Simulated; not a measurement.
# 1T-ZrSe2 monolayer in a perpendicular field, part 2 of 2

Wanted: the out-of-plane response of the 1T-ZrSe2 monolayer. A positive field points along +c.

Plane-wave DFT, PBE-D3(BJ), built-in PAW (set soft_1); PAW set soft_1.

So far. Step 2 (Relaxation): The lattice constant a goes from 3.800 to 3.755 Å.

## (3) Single point, field 0

A sawtooth potential applies the field, turning back in the middle of the vacuum. With the dipole correction the typed value is the field outside the slab. The induced dipole is small, so the SCF threshold is tight.

The cell differs from the one that the last finished run ended in (c 37.963 → 21.188 Å).

File input.yaml:

```yaml
crystal:
  lattice:
    - [3.7547025168, 0.0, 0.0]
    - [-1.8773512584, 3.2516677632, 0.0]
    - [0.0, 0.0, 21.187681902]
  atoms:
    - { symbol: Se, position: [0.6666666667, 0.3333333333, 0.4247751142] }
    - { symbol: Zr, position: [0.0, 0.0, 0.5] }
    - { symbol: Se, position: [0.3333333333, 0.6666666667, 0.5752248858] }
kpoints:
  mp_grid: { grid: [12, 12, 1] }
  band_path:
    path: [[0, 0, 0], [0.5, 0, 0], [0.33333333, 0.33333333, 0], [0, 0, 0]]
    npoints: 16
hamiltonian:
  xc: pbe
  dispersion: d3bj
  pseudopotentials: { kind: paw, paw: { folder: soft_1 } }
scf:
  occupations: { method: fermi_dirac, width: 0.02585 }
  convergence: { dr2_threshold: 1.0e-10 }
efield:
  axis: 3
  dipole_correction: true
  ramp_position: 0.97
  ramp_width: 0.06
  amplitude: 0
output:
  dos: { projected: true, e_range: [-6, 5] }
  write_potential: true
  write_density: true
  volumetric_format: npy
  elf: true
```

Launch:

```bash
> dft run input.yaml --threads 2 --pin off --max-ram 3072MiB --backend cpu --events-out ev --progress --plain --runs-dir out
```

Numbers of over 12 decimals in the logs are rounded to 6 here.

The log of the run:

```text
[...]
Crystal: 3 atoms, lattice volume = 258.681 Å³
Basis set: ecut = 420 eV, 5087 PW (Γ)
Bands: 27, of which v1, the nominal top of the filled ones, is band 22 counted from 1 (21 counted from 0)
Symmetry: 6 space group operations
k-points: 19 of 144 (time reversal used)
[...]
SCF iter   1: F=—  HF=-15127.390881 eV  |F-HF|=—  |Δ(HF+E_count)|=         —  Δρ=2.06e-2  dr2=1.69e0  ethr=3.10e-3  p=0.000 e·Å  D=3.80e-14 V/Å  ΔV_dip=-0.00 eV  dr2_dipole=2.51e-8  V_vac-E_F(+/−)=6.56/6.56 eV  ⟨swp⟩=8.8  Hψ=2471  notcnv=0
efield: sawtooth ramp at fractional position 0.9700 (set: `efield.ramp_position`, or a place that a band, a saddle search or an elastic batch's reference lends), width 0.0600; the density the first Hamiltonian is built on has a dipole p = 0.000 e·Å; the dipole correction subtracts the counter field D = 3.80e-14 V/Å, which shifts the + side's vacuum level by -0.00 eV against the − side's; the planar-averaged density in the ramp window peaks in size at 4.9e-6 e/Å³
[...]
SCF iter   2: F=—  HF=-15126.963842 eV  |F-HF|=—  |Δ(HF+E_count)|=   4.27e-1  Δρ=8.74e-3  dr2=3.30e-1  ethr=3.10e-3  p=-0.000 e·Å  D=-4.28e-5 V/Å  ΔV_dip=0.00 eV  dr2_dipole=2.37e-7  V_vac-E_F(+/−)=6.08/6.08 eV  ⟨swp⟩=3.0  Hψ=927  notcnv=0  defer=16
[...]
SCF iter  12: F=-15126.917326 eV  HF=-15126.917326 eV  |F-HF|=9.09e-12  |Δ(HF+E_count)|=  3.27e-11  Δρ=3.78e-8  dr2=3.93e-12  ethr=1.00e-12  p=0.000 e·Å  D=3.07e-7 V/Å  ΔV_dip=-0.00 eV  dr2_dipole=6.49e-13  V_vac-E_F(+/−)=5.34/5.34 eV  ⟨swp⟩=9.4  Hψ=1489  notcnv=0
SCF 1 converged in 12 iterations: F = -15126.917326 eV  dr2 = 3.93e-12
[...]
NSCF: frozen V_eff on 49 k-points
efield: sawtooth ramp at fractional position 0.9700 (kept from the solve that this one continues, or follows in the run), width 0.0600; the density the first Hamiltonian is built on has a dipole p = 0.000 e·Å; the dipole correction subtracts the counter field D = 3.07e-7 V/Å, which shifts the + side's vacuum level by -0.00 eV against the − side's; the planar-averaged density in the ramp window peaks in size at 4.9e-6 e/Å³
WARN: The output density's exchange-correlation potential varies sharply where the density is thin. Do not read a vacuum level from v_tot or v_xc, or from such a field of the output density. On a cell that repeats whose density bears no net charge and no dipole along the vacuum's axis use v_es (v_loc + v_h of the components); under efield.dipole_correction with no amplitude use v_es + v_field, which holds any externa [...]
SCF converged after 12 iterations
Free energy (F): -15126.917326 eV
[...]
Internal energy: -15126.917315 eV  (E = F + TS)
E sigma→0 (E₀):  -15126.917320 eV
Entropy (-TS):   -0.000011 eV (-0.004 meV/atom)
Fermi energy:    -1.170821 eV
Dipole field:    D = -0.000001 V/Å  (p = -0.000001 e·Å, saw-weighted, corrected)
Work function:   Φ+ = 5.3386 eV   Φ− = 5.3386 eV
Levels:          The Fermi level and band energies are counted from a zero that moves with the ramp; work functions are not
[...]
--- Band table (eV; the first three rows and the last of 19) ---
  k-point 0: bands = [... 18 lower, -3.8588, -2.6011, -1.3522, -1.3522, -0.2508, -0.2508, 0.2675, 3.1233, ... 1 higher]
  k-point 1: bands = [... 18 lower, -3.8248, -2.3978, -1.9523, -1.6172, -0.1827, 0.0374, 0.4370, 2.6754, ... 1 higher]
  k-point 2: bands = [... 18 lower, -3.7476, -2.9961, -2.1593, -2.0324, -0.3185, 0.5069, 0.7727, 2.2342, ... 1 higher]
  k-point 18: bands = [... 18 lower, -4.8542, -3.5557, -3.5557, -3.4134, 0.5515, 1.0556, 1.0556, 3.0723, ... 1 higher]
```

The job ended after 15 s (2 threads of Arm Neoverse V1, shared host; peak memory 0.53 GiB; 30 s of CPU time).

Reading the cycles: dr2 is the Hartree energy of the density residual (eV), the measure of convergence; HF is the Harris–Foulkes estimate of the energy, which meets the free energy F at convergence.

This step gave:

* dipole along the normal: -9.23e-7 e·Å
* gap along the path: 0.3794 eV
* smallest direct gap along the path: 1.101 eV
* ionisation energy, upper face: 5.520 eV
* electron affinity, upper face: 5.141 eV
* gap, the smaller of path and mesh: 0.3794 eV

Running mean over a fixed 2.5 Å (it still follows the layers) of the planar mean; the ramp of the sawtooth is left out. The electron's electrostatic potential energy less the Fermi level by z:

```
z (Å)  electron's electrostatic potential energy less the Fermi level (eV)
 2.94                                                                 5.34
 3.38                                                                 5.34
 3.83                                                                 5.34
 4.12                                                                 5.34
 4.56                                                                 5.34
 5.00                                                                 5.34
 5.44                                                                 5.33
 5.89                                                                 5.32
 6.18                                                                 5.29
 6.62                                                                 5.15
 7.06                                                                 4.63
 7.50                                                                 3.54
 7.95                                                                 2.33
 8.39                                                                0.766
 8.68                                                               -0.506
 9.12                                                                -2.98
 9.56                                                                -5.54
10.01                                                                -7.06
10.45                                                                -7.72
10.74                                                                -7.72
11.18                                                                -7.06
11.62                                                                -5.54
12.07                                                                -2.98
12.51                                                               -0.506
12.80                                                                0.766
13.24                                                                 2.33
13.68                                                                 3.54
14.13                                                                 4.63
14.57                                                                 5.15
15.01                                                                 5.29
15.30                                                                 5.32
15.74                                                                 5.33
16.18                                                                 5.34
16.63                                                                 5.34
17.07                                                                 5.34
17.36                                                                 5.34
17.80                                                                 5.34
18.24                                                                 5.34
```

The density of states has structure finer than the step of the table below, so its rows give means over 0.25 eV, whole bins alone (the curve runs from -6 to 2.19 eV). Peaks (eV: height): -3.790: 4.77, -3.490: 10.1, -2.800: 13.7, -2.640: 17.8, -2.440: 5.49, -1.750: 6.51, 1.000: 3.74.

The density of states by energy, zero at the Fermi level of the run, which the smearing sets inside the gap; means over each step:

energy (eV), density of states (states/eV a cell) and a bar:
```
    -5.00        0.0 
    -4.75        0.4 ##
    -4.50        1.2 #####
    -4.25        2.1 #########
    -4.00        2.5 ###########
    -3.75        3.2 ##############
    -3.50        5.5 ########################
    -3.25        0.8 ####
    -3.00        3.0 #############
    -2.75        6.8 ##############################
    -2.50        6.1 ###########################
    -2.25        2.0 #########
    -2.00        1.9 ########
    -1.75        3.6 ################
    -1.50        3.2 ##############
    -1.25        2.9 #############
    -1.00        2.2 ##########
    -0.75        0.7 ###
    -0.50        0.3 #
    -0.25        0.1 
     0.00        0.0 
     0.25        0.5 ##
     0.50        1.3 ######
     0.75        1.6 #######
     1.00        2.7 ############
     1.25        1.6 #######
     1.50        1.5 #######
     1.75        2.1 #########
     2.00        2.4 ##########
```

Projected DOS per atom over height of the atomic layer and energy from the Fermi level. Layers: Se Zr Se from below.

Ten even steps from '0' (0.00 states/eV) to '9' (1.92 states/eV), each cell a mean:
```
191
161
060
191
050
000
000
000
404
616
727
313
989
878
111
959
444
222
111
000
000
000
```
Columns: height of the atomic layer (Å) from 9 to 12.2; rows upwards: energy from the Fermi level (eV) from -5.96 to 2.14.

Electronic bands along the path, in eV, zero at the Fermi level of the run, which the smearing sets inside the gap:

```
  point  band 19  band 20  band 21  band 22  band 23  band 24  band 25  band 26
      Γ    -2.69    -1.43    -0.18    -0.18     0.92     0.92     1.44     4.29
halfway    -2.77    -2.53    -1.15    -1.07     0.60     2.04     2.25     3.50
      M    -2.84    -2.66    -1.76    -1.24     0.20     2.47     2.86     4.58
halfway    -2.75    -2.62    -2.31    -1.83     1.01     2.42     2.57     3.97
      K    -3.68    -2.38    -2.38    -2.24     1.72     2.23     2.23     4.24
halfway    -3.08    -2.30    -1.96    -1.07     1.19     1.57     2.59     3.56
      Γ    -2.69    -1.43    -0.18    -0.18     0.92     0.92     1.44     4.29
```

ELF in the ca plane at fractional y = 0.000, with atoms of Zr within 0.2 Å of it. It is the smooth field of the valence electrons, not physical close to the nuclei.

Values, 6 rows by 16 columns, each cell a mean:
```
0.00 0.00 0.00 0.00 0.00 0.01 0.07 0.14 0.60 0.59 0.14 0.07 0.01 0.00 0.00 0.00
0.00 0.00 0.00 0.00 0.00 0.06 0.36 0.54 0.29 0.29 0.54 0.35 0.05 0.00 0.00 0.00
0.00 0.00 0.00 0.00 0.01 0.16 0.62 0.73 0.41 0.42 0.74 0.61 0.15 0.01 0.00 0.00
0.00 0.00 0.00 0.00 0.01 0.13 0.57 0.71 0.34 0.35 0.72 0.56 0.13 0.01 0.00 0.00
0.00 0.00 0.00 0.00 0.00 0.03 0.24 0.39 0.40 0.39 0.40 0.23 0.03 0.00 0.00 0.00
0.00 0.00 0.00 0.00 0.00 0.00 0.04 0.10 0.57 0.57 0.09 0.04 0.00 0.00 0.00 0.00
```
Columns run along c (16.0 Å, from fractional 0.08 to 0.84 of the cell), rows up along a (3.8 Å). Atoms in or near the plane, at fractional coordinates: Zr at (0.50, 0.00).

Valence density in the ca plane at fractional y = 0.000, with atoms of Zr within 0.2 Å of it. It is the smooth field of the valence electrons, not physical close to the nuclei.

Values in e/Å³, 6 rows by 16 columns, each cell a mean:
```
0.0 0.0 0.0 0.0 0.0 0.0 0.0 0.1 2.3 2.2 0.1 0.0 0.0 0.0 0.0 0.0
0.0 0.0 0.0 0.0 0.0 0.0 0.1 0.2 0.4 0.4 0.2 0.1 0.0 0.0 0.0 0.0
0.0 0.0 0.0 0.0 0.0 0.0 0.1 0.3 0.2 0.2 0.3 0.1 0.0 0.0 0.0 0.0
0.0 0.0 0.0 0.0 0.0 0.0 0.1 0.3 0.2 0.2 0.3 0.1 0.0 0.0 0.0 0.0
0.0 0.0 0.0 0.0 0.0 0.0 0.1 0.2 0.9 0.8 0.2 0.0 0.0 0.0 0.0 0.0
0.0 0.0 0.0 0.0 0.0 0.0 0.0 0.1 2.7 2.6 0.1 0.0 0.0 0.0 0.0 0.0
```
Columns run along c (16.0 Å, from fractional 0.08 to 0.84 of the cell), rows up along a (3.8 Å). Atoms in or near the plane, at fractional coordinates: Zr at (0.50, 0.00).

Electrostatic potential energy in the ca plane at fractional y = 0.000, with atoms of Zr within 0.2 Å of it. With pseudopotentials it is smooth inside the atoms' cores, unlike the true potential.

Values in eV, 6 rows by 16 columns, each cell a mean:
```
  4   4   4   4   4   4   3  -2 -33 -32  -2   4   4   4   4   4
  4   4   4   4   4   4   3  -1 -12 -11   0   3   4   4   4   4
  4   4   4   4   4   4   2  -3  -1  -1  -3   2   4   4   4   4
  4   4   4   4   4   4   2  -2  -2  -2  -2   2   4   4   4   4
  4   4   4   4   4   4   3  -1 -19 -19   0   3   4   4   4   4
  4   4   4   4   4   4   3  -3 -35 -34  -2   4   4   4   4   4
```
Columns run along c (16.0 Å, from fractional 0.08 to 0.84 of the cell; values clipped at the 3rd and 97th percentile), rows up along a (3.8 Å). Atoms in or near the plane, at fractional coordinates: Zr at (0.50, 0.00).

The gap is 0.38 eV, with the valence edge 5.52 eV and the conduction edge 5.14 eV under the upper vacuum level.

## (4) Single point, field 0.1 V/Å

Edit input.yaml of step 3 so:

```diff
@@ -24,7 +24,6 @@
   dipole_correction: true
-  ramp_position: 0.97
-  ramp_width: 0.06
-  amplitude: 0
+  ramp_position: 0.9481
+  ramp_width: 0.1038
+  amplitude: 0.1
 output:
-  dos: { projected: true, e_range: [-6, 5] }
   write_potential: true
@@ -32,2 +31 @@
   volumetric_format: npy
-  elf: true
```

The log of the run:

```text
[...]
Crystal: 3 atoms, lattice volume = 258.681 Å³
Basis set: ecut = 420 eV, 5087 PW (Γ)
Bands: 27, of which v1, the nominal top of the filled ones, is band 22 counted from 1 (21 counted from 0)
Symmetry: 6 space group operations
k-points: 19 of 144 (time reversal used)
[...]
k-point 0: bands = [... 18 lower, -3.8593, -2.6016, -1.3526, -1.3526, -0.2512, -0.2512, 0.2670, 3.0924, ... 1 higher]
  k-point 1: bands = [... 18 lower, -3.8253, -2.3983, -1.9528, -1.6176, -0.1831, 0.0369, 0.4364, 2.6735, ... 1 higher]
  k-point 2: bands = [... 18 lower, -3.7481, -2.9965, -2.1597, -2.0328, -0.3189, 0.5065, 0.7720, 2.2329, ... 1 higher]
  k-point 18: bands = [... 18 lower, -4.8547, -3.5679, -3.5444, -3.4138, 0.5511, 1.0545, 1.0558, 3.0666, ... 1 higher]
[key lines of the parts left out:]
SCF converged after 12 iterations
Free energy (F): -15126.919102 eV
Fermi energy:    -1.171235 eV
Dipole field:    D = 0.024851 V/Å  (p = 0.035525 e·Å, saw-weighted, corrected)
```

Elapsed: 15 s, on 2 threads; peak memory 0.47 GiB; 30 s of CPU time.

The dipole is 0.0355 e·Å, and the gap 0.379 eV.

## (5) Single point, field -0.1 V/Å

Edit input.yaml of step 4 so:

```diff
@@ -26,3 +26,3 @@
   ramp_width: 0.1038
-  amplitude: 0.1
+  amplitude: -0.1
 output:
```

The log of the run:

```text
[...]
Crystal: 3 atoms, lattice volume = 258.681 Å³
Basis set: ecut = 420 eV, 5087 PW (Γ)
Bands: 27, of which v1, the nominal top of the filled ones, is band 22 counted from 1 (21 counted from 0)
Symmetry: 6 space group operations
k-points: 19 of 144 (time reversal used)
[...]
k-point 0: bands = [... 18 lower, -3.8593, -2.6016, -1.3526, -1.3526, -0.2512, -0.2512, 0.2670, 3.0924, ... 1 higher]
  k-point 1: bands = [... 18 lower, -3.8253, -2.3983, -1.9528, -1.6176, -0.1831, 0.0369, 0.4364, 2.6735, ... 1 higher]
  k-point 2: bands = [... 18 lower, -3.7481, -2.9965, -2.1597, -2.0328, -0.3189, 0.5065, 0.7720, 2.2329, ... 1 higher]
  k-point 18: bands = [... 18 lower, -4.8547, -3.5679, -3.5444, -3.4138, 0.5511, 1.0545, 1.0558, 3.0666, ... 1 higher]
[key lines of the parts left out:]
SCF converged after 12 iterations
Free energy (F): -15126.919102 eV
Fermi energy:    -1.171235 eV
Dipole field:    D = -0.024851 V/Å  (p = -0.035525 e·Å, saw-weighted, corrected)
```

The job ended after 16 s (2 threads; peak memory 0.48 GiB; 31 s of CPU time).

The dipole is -0.0355 e·Å, and the gap 0.379 eV.

## (6) Response, atoms held

This step: plane-wave DFT, PBE-D3(BJ), built-in PAW (set soft_1); response to a field along the normal, atoms held; PAW set soft_1.

The dipoles give the slope, and the difference of two potentials shows where the field is screened.

Numbers from this step:

```yaml
equivalent_conductor_thickness_p_eps_0ae: 5.265 Å
distance_between_the_outer_atoms: 3.188 Å
```

Dipole of the cell against applied field:

```
applied field (V/Å)  dipole of the cell (e·Å)
            -0.1000                   -0.0355
             0.0000                   -9.2e-7
             0.1000                    0.0355
```

Local field over the applied field, running mean. From the potentials at -0.1 and 0.1 V/Å; running mean over 2.5 Å. Table of local field over applied field by z:

z (Å), local field over applied field and a bar:
```
     4.12      1.000 ##############################
     4.41      0.999 ##############################
     4.86      0.997 ##############################
     5.15      0.995 ##############################
     5.59      0.987 ##############################
     5.89      0.976 #############################
     6.18      0.956 #############################
     6.62      0.898 ###########################
     6.92      0.833 #########################
     7.21      0.748 ######################
     7.65      0.597 #################
     7.95      0.492 ##############
     8.39      0.336 #########
     8.68      0.240 ######
     8.98      0.162 ####
     9.42      0.088 #
     9.71      0.066 #
    10.01      0.054 
    10.45      0.043 
    10.74      0.043 
    11.18      0.054 
    11.48      0.066 #
    11.77      0.088 #
    12.21      0.162 ####
    12.51      0.240 ######
    12.80      0.336 #########
    13.24      0.492 ##############
    13.54      0.597 #################
    13.98      0.748 ######################
    14.27      0.833 #########################
    14.57      0.898 ###########################
    15.01      0.956 #############################
    15.30      0.976 #############################
    15.60      0.987 ##############################
    16.04      0.995 ##############################
    16.33      0.997 ##############################
    16.77      0.999 ##############################
    17.07      1.000 ##############################
```

Electrons, planar mean, per unit field. Table of induced electron density by z:

```
z (Å)  induced electron density (e/Å³ per V/Å)
 4.12                                   1.8e-6
 4.41                                   3.6e-6
 4.86                                   1.0e-5
 5.15                                   2.0e-5
 5.59                                   5.7e-5
 5.89                                   1.1e-4
 6.18                                   2.1e-4
 6.62                                   5.1e-4
 6.92                                   9.1e-4
 7.21                                  0.00155
 7.65                                  0.00295
 7.95                                  0.00368
 8.39                                  0.00269
 8.68                                  0.00123
 8.98                                   6.3e-4
 9.42                                   5.8e-4
 9.71                                   3.0e-5
10.01                                  -7.4e-4
10.45                                  -2.8e-4
10.74                                   2.8e-4
11.18                                   7.4e-4
11.48                                  -3.0e-5
11.77                                  -5.8e-4
12.21                                  -6.3e-4
12.51                                 -0.00123
12.80                                 -0.00269
13.24                                 -0.00368
13.54                                 -0.00295
13.98                                 -0.00155
14.27                                  -9.1e-4
14.57                                  -5.1e-4
15.01                                  -2.1e-4
15.30                                  -1.1e-4
15.60                                  -5.7e-5
16.04                                  -2.0e-5
16.33                                  -1.0e-5
16.77                                  -3.6e-6
17.07                                  -1.8e-6
```

The smaller of the gaps on the path and on the k-mesh, counted as 0 under 0.03 eV. The gap stays at 0.379 eV for applied field from -0.1 to 0.1 V/Å.

By hand: between -0.1 and 0.1 V/Å the dipole changes by 0.07105 e·Å, a slope of 0.3553 e·Å²/V. A perfect conductor of thickness t has p = ε₀AEt, so t = 180.95 × 0.3553 / 12.209 = 5.27 Å (e/ε₀ = 180.95 V·Å, A in Å²).

The induced dipole is that of a conductor 5.27 Å thick.

## (7) Summary of results

```
gap without field                          : 0.379 eV
ionisation energy, upper face              : 5.52 eV
electron affinity, upper face              : 5.14 eV
equivalent conductor thickness, atoms held : 5.27 Å
```

The induced dipole equals that of a perfect conductor 5.27 Å thick, while the outer atoms lie 3.19 Å apart; an out-of-plane ε follows only once a thickness t is chosen, by 1 − 1/ε = 5.27 Å / t. The gap stays within 0.01 eV of 0.38 eV over the fields run, up to 0.1 V/Å in size. Semilocal functionals give gaps that are too small, and excitons are not included. Spin-orbit coupling is left out.

[Logs are printed without paths, hosts, clocks, repeated set-up lines and the standing remarks that a program may print on its own settings, such as how far it seeks lower states.]

[Hosts, paths, dates, database ids (printed as entryN), source tags and the programs' standing remarks are cut or masked in the printed files.]

[Maps of the electrostatic potential energy from the program leave out the sawtooth potential of an applied field or a dipole correction, so their vacuum need not be flat; planar profiles and work functions include it.]

[The density of states shown here was stored with 400 of the rows of the run's finer table, so its peaks can read low, often by over a quarter, or be missed, and its means over a window can be off by a tenth or more.]
